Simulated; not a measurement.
Two G0W0 runs on GeH/GeH (chair bilayer).

The cell holds 8 atoms: 4 Ge and 4 H. Its edges and angles: a = 3.998 Å, b = 3.998 Å, c = 40.000 Å, α = 90.0°, β = 90.0°, γ = 120.0°. Regions: layer 1 (GeH), 4 atoms (2 Ge and 2 H); layer 2 (GeH), 4 atoms (2 Ge and 2 H). Vacuum lies along c.

```xyz
8
Lattice="3.9984 0.0000 0.0000 -1.9992 3.4627 0.0000 0.0000 0.0000 40.0000" Properties=species:S:1:pos:R:3
Ge    0.0000    2.3085   18.0816
Ge    1.9992    1.1542   17.3499
H     0.0000    2.3085   19.6259
H     1.9992    1.1542   15.8034
Ge    0.0000    2.3085   22.6501
Ge    1.9992    1.1542   21.9184
H     0.0000    2.3085   24.1966
H     1.9992    1.1542   20.3741
```

The structure was relaxed with PBEsol-D3(BJ). The runs that relaxed it are not among those shown.

The first (start PBEsol, 6×6×1 mesh, 512 empty bands, screening to 55 eV, PAW set soft_1 files; 4 threads of Arm Neoverse V1, shared host) gave, on its mesh: starting gap 1.10 eV, G0W0 gap 2.09 eV, mean of 1 + 4πα/V (set by the cell height) 4.25, 5.3 min.

The second gave: starting gap 1.10 eV, G0W0 gap 1.93 eV, mean of 1 + 4πα/V (set by the cell height) 4.40, 77 s.

Question: What was changed in the input? Choose among start, files, mesh, bands and cutoff, frequency model or another key.

Changed: empty bands from 512 to 206 and screening cutoff (eV) from 55.0 to 30. The starting gap stayed, which rules out the functional and points to the GW step. Other changes could give like numbers; this is the one that was made.

Limits: not at the basis limit; coarse mesh for a sheet; no spin-orbit coupling.

[Paths, hosts, dates, memory and timing lines, banners, echoed tables and standing remarks are left out of the program output.]

[Logs are printed without paths, hosts, clocks, repeated set-up lines and the standing remarks that a program may print on its own settings, such as how far it seeks lower states.]

[Runs of the session that timed out or met a known fault of the program may be left out.]

[Cells called generated may have been cut or substituted from an entry of the Crystallography Open Database or the Materials Project.]

[Hosts, paths, dates, database ids (printed as entryN), source tags and the programs' standing remarks are cut or masked in the printed files.]
